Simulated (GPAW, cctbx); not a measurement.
## Bonding in TiSe as X-rays see it

Aim: compute the bonding part of the density of TiSe, find which reflections carry it, and see how it biases an ordinary refinement.

The structure was built from the NiAs structure type, with a starting volume within about 10 % of a database entry's, and then relaxed; it need not be the stable form. All numbers below are calculated.

**1. Find the equilibrium geometry**

The density hangs on the geometry, so cell and atoms are relaxed first, with the symmetry held. The cutoff is set higher than for the density because stress converges slowly with plane waves.

Settings: GPAW 26.7.0, PBE, 570 eV, 4×4×3 k-points (along the axes of the calculation cell), Fermi–Dirac width 0.05 eV, BFGS to 0.03 eV/Å.

```text
cell
1.0
     3.835765318    0.000000000    0.000000000
    -1.917882659    3.321870209    0.000000000
     0.000000000    0.000000000    5.769847721
Ti Se
2 2
Direct
0.000000000 0.000000000 0.000000000
0.000000000 0.000000000 0.500000000
0.333333333 0.666666667 0.250000000
0.666666667 0.333333333 0.750000000
```

```console
$ OMP_NUM_THREADS=1 mpirun -n 4 gpaw python run.py > gpaw.log
```

```text
BFGS:    0      -24.187530        0.411191
BFGS:    1      -24.193221        0.422965
BFGS:    2      -24.342276        0.519218
BFGS:    3      -24.473711        0.563118
...
BFGS:    6      -24.654798        0.227424
BFGS:    7      -24.660443        0.090333
BFGS:    8      -24.662782        0.012695
cell  3.4282 3.4282 6.7765  90.00 90.00 120.00
volume 68.973 A^3, largest force 0.000 eV/A, largest stress 0.12 GPa
```

The cell moved far, while the k-mesh and basis were chosen for the start, so the final shape may be somewhat biased.

After 8 steps the volume has changed by -6.2 % and the energy by -0.475 eV; the largest stress left is 0.12 GPa. It took 65 s on 4 cores of Arm Neoverse N1 (shared host), peak memory 0.79 GiB.

Relaxed structure: P6_3/mmc (no. 194), a = 3.4282 Å, b = 3.4282 Å, c = 6.7765 Å, α = 90.00°, β = 90.00°, γ = 120.00°.

| atom | mult. | x | y | z |
| --- | --- | --- | --- | --- |
| Se1 | 2 | 1/3 | 2/3 | 1/4 |
| Ti1 | 2 | 0 | 0 | 0 |

**2. Density and charge transfer**

X-rays see the whole electron density, so the PAW density is rebuilt with its core regions. Subtracting spherical free atoms from the same code cancels the cores and leaves the deformation density Δρ, the part due to bonding.

Settings: PBE, 450 eV, 6×6×3 k-points (along the axes of the calculation cell), Fermi–Dirac width 0.05 eV; primitive cell of 4 atoms.

```console
$ OMP_NUM_THREADS=1 mpirun -n 4 gpaw python run.py > gpaw.log
```

```text
|iter:   1|       0s |  -24.655997 | +0.21 |       |
|iter:   2|       1s |  -24.677568 | -1.75 | -1.50 |
|iter:   3|       2s |  -28.176479 | +0.01 | -1.51 |
...
|iter:   9|       7s |  -24.635256c| -5.28 | -3.22 |
|iter:  10|       7s |  -24.635251c| -6.10 | -3.87 |
|iter:  11|       8s |  -24.635250c| -7.52c| -4.57c|
```

```text
grid (36, 36, 70)  electrons 112.000  moved by bonding 0.567 e
deformation density beyond 0.5 A of the nuclei: max 0.148, min -0.156 e/A^3
atom        x       y       z   Voronoi charge  moment
Se1    0.3333  0.6667  0.2500     -0.063       0.00
Se2    0.6667  0.3333  0.7500     -0.063       0.00
Ti3    0.0000  0.0000  0.0000      0.063       0.00
Ti4    0.0000  0.0000  0.5000      0.063       0.00
mean inner potential of superposed free atoms 21.607 V
total magnetic moment 0.000 muB
```

Deformation density in a plane through the shortest contact of the Se atom at the origin, in 0.01 e/Å³ (clipped at ±99); x from -1.6 to 4.2 Å, y from 2.4 down to -2.4 Å:

```text
 -2  -1  -1   2  13   .   .   2  -1  -1  -2  -3  -3  -2  -1   0
 -1  -1  -1  -1  -4  -9   0  -2  -1   0  -1  -2  -2  -2  -1   0
 -1   0   0   0  -1  -1  -1  -1   0   0   0  -1  -1  -1   0   0
  0   0   1   2   4   4   3   1   0   0  -1  -1  -1  -1   0   1
  0   1   2   1   1   4   4   3   0  -2  -1   2   1  -1   0   2
  1   2   1  -5   .  -4   3   5   1  -2   2   .   2  -3   1   3
  0   1  -1   .   .   .   0   5   1  -6   .   .   .  -4   2   5
 -1  -1  -3  -6   .  -6   0   3   0  -3   8   .   1  -1   2   5
 -2  -3  -3  -2  -1   0   2   1   0  -1   2   1  -2  -2   1   3
 -3  -3  -2   0   2   2   1   1   0  -1  -1  -1  -1   0   0   1
 -3  -2  -1   0   1   1   0   0   0  -1  -1  -1   0   0   0  -1
 -2  -1  -1   0   0   0   0   0  -1  -2  -2  -2  -1   0  -1  -2
 -1  -1   0   0   1   1   1   0  -2  -3  -3  -2  -1  -1   0   5
```

Atoms in or within 0.15 Å of the plane: Se (0.0, 0.0), Ti (2.6, 0.0) Å. Dots mark points within about 0.45 Å of a nucleus; large values next to them are atomic features.

Se gains most (-0.06 e) and Ti loses most (+0.06 e), as electronegativity suggests. Such charges fall far short of formal ones, since overlapping free atoms already put density on their neighbours. Along the shortest contact from the Se atom at the map's origin, Se–Ti at 2.61 Å, Δρ is +0.04 e/Å³ at the midpoint and highest, +0.05, 1.10 Å from Se (points within 0.5 Å of a nucleus left out): little piles up between the atoms. At the midpoints of other shortest contacts it is 0.00 (Ti–Ti, 3.39 Å) e/Å³. Point values carry grid noise of about 0.01 e/Å³. The run needed 11 iterations, 16 s.

**3. Structure factors**

The Fourier components of Δρ, added to those of the free atoms, give the static X-ray structure factors; the Mott–Bethe relation turns them into the Fourier components V of the potential that fast electrons feel.

```text
static structure factors of the conventional cell: F in electrons, V (Mott-Bethe) in volts
   h  k  l      d  |F| table  |F| free   |F| DFT   change   |V| free  |V| DFT  change %
   0  0  2  3.3883    23.134    23.195    23.180   -0.016     0.614    0.626      1.9
   1  0  0  2.9689     5.737     5.638     5.656    0.018     2.555    2.545     -0.4
   1  0  1  2.7194    47.879    47.916    48.018    0.102     5.393    5.343     -0.9
   1  0  2  2.2330    56.641    56.548    56.379   -0.169     7.108    7.164      0.8
   1  0  3  1.7977    41.604    41.565    41.494   -0.071     3.721    3.736      0.4
   1  1  0  1.7141    73.972    73.874    73.707   -0.167     7.444    7.477      0.4
   0  0  4  1.6941    73.564    73.467    73.205   -0.261     7.350    7.399      0.7
   1  1  2  1.5295    19.885    19.816    19.743   -0.073     0.651    0.662      1.7
   2  0  0  1.4845     2.383     2.421     2.351   -0.070     1.110    1.120      0.9
   1  0  4  1.4714     2.328     2.369     2.416    0.047     1.098    1.091     -0.6
   2  0  1  1.4501    37.950    37.877    37.751   -0.125     2.936    2.954      0.6
   2  0  2  1.3597    44.327    44.299    44.344    0.045     4.140    4.135     -0.1
   2  0  3  1.2405    35.051    34.979    34.921   -0.058     2.445    2.451      0.2
   1  0  5  1.2329    34.931    34.859    34.837   -0.022     2.427    2.430      0.1
```

The largest X-ray change is -0.26 e on 004, 0.4 % of |F|. For electrons V goes as (Z − F)/g², so a change of F counts against Z − F, which is small at low angle and wherever the atoms' terms cancel: |V| of 002 moves by +1.9 % (0.61 to 0.63 V) against -0.1 % in |F|. The tabulated Hartree–Fock atoms differ from the free DFT atoms by up to 0.10 e, so the choice of reference atom matters too.

**4. Convergence**

Cutoff and k-mesh: one is changed at a time, to find what the result needs.

| run | ΔF 004 (e) | ΔF 102 (e) | ΔF 110 (e) | q(Se) (e) | moved (e) | time |
| --- | --- | --- | --- | --- | --- | --- |
| 450 eV 6×6×3 | -0.261 | -0.169 | -0.167 | -0.063 | 0.567 | 16 s |
| 250 eV 6×6×3 | -0.267 | -0.181 | -0.175 | -0.064 | 0.566 | 8.3 s |
| 350 eV 6×6×3 | -0.265 | -0.174 | -0.172 | -0.061 | 0.561 | 10 s |
| 750 eV 6×6×3 | -0.261 | -0.169 | -0.167 | -0.058 | 0.569 | 28 s |
| 450 eV 3×3×1 | -0.305 | -0.140 | -0.199 | -0.090 | 0.619 | 9 s |
| 450 eV 4×4×2 | -0.241 | -0.167 | -0.170 | -0.063 | 0.569 | 11 s |

Within 0.01 e of the base on all three: 350 eV 6×6×3 and 750 eV 6×6×3. The largest error, 0.044 e, comes with 450 eV 3×3×1. Times are from shared hosts.

**5. Refining ordinary atoms against data with bonding**

Routine crystallography fits spherical atoms. To see the bias, intensities are simulated from tabulated atoms plus the DFT change ΔF, so that bonding alone can misfit (2912 reflections of the full sphere, merged to the counts below, to 0.45 Å, 0.5 % proportional noise plus counting noise, assumed isotropic U as listed, Δρ smeared by the mean U) and refined with cctbx over different ranges.

```
                    range  data      R1  GooF  U Se1 (true 0.0081)  U Ti1 (true 0.0094)  largest shift (Å)  Δρ max, min (e/Å³)
                 all data   181  0.0030  1.07               0.0081               0.0094             0.0000         0.14, -0.11
 low resolution, d > 0.84    35  0.0021  1.29               0.0079               0.0093             0.0000         0.05, -0.05
     high order, d < 0.75   135  0.0037  0.96               0.0081               0.0094             0.0000         0.11, -0.07
occupancies free, d > 0.7    56  0.0023  1.22               0.0080               0.0094             0.0000         0.06, -0.08
```

With all data GooF is 1.07, so at this noise the bonding hardly shows; the top residual peak lies 1.29 Å from Se and 1.91 Å from Ti. No U is off by more than 3 s.u. at low resolution. Symmetry fixes every coordinate, so the shifts are zero by construction. With Se1 held at 1 and the scale free, the other occupancies refine to Ti1 0.999(0.001), within three s.u. of full.

**6. Answer**

Bonding moves 0.57 e in the primitive cell of TiSe and changes the structure factors of the conventional cell in the table above by at most 0.26 e (004, 0.4 %), and among reflections above 2 % of the strongest by up to 2.9 % (200). The shortest bond, Se–Ti, has Δρ = +0.04 e/Å³ at its midpoint. Within 0.01 e of the base on all three: 350 eV 6×6×3 and 750 eV 6×6×3. The largest error, 0.044 e, comes with 450 eV 3×3×1. With all data GooF is 1.07, so at this noise the bonding hardly shows. Limits: static density, frozen cores, no spin–orbit coupling.

[Outputs are excerpts: Python notices, other lines and further rows are left out; steps that failed or that the build refused (PBEsol, TPSS) are not shown.]

[Logs are printed without paths, hosts, clocks, repeated set-up lines and the standing remarks that a program may print on its own settings, such as how far it seeks lower states.]
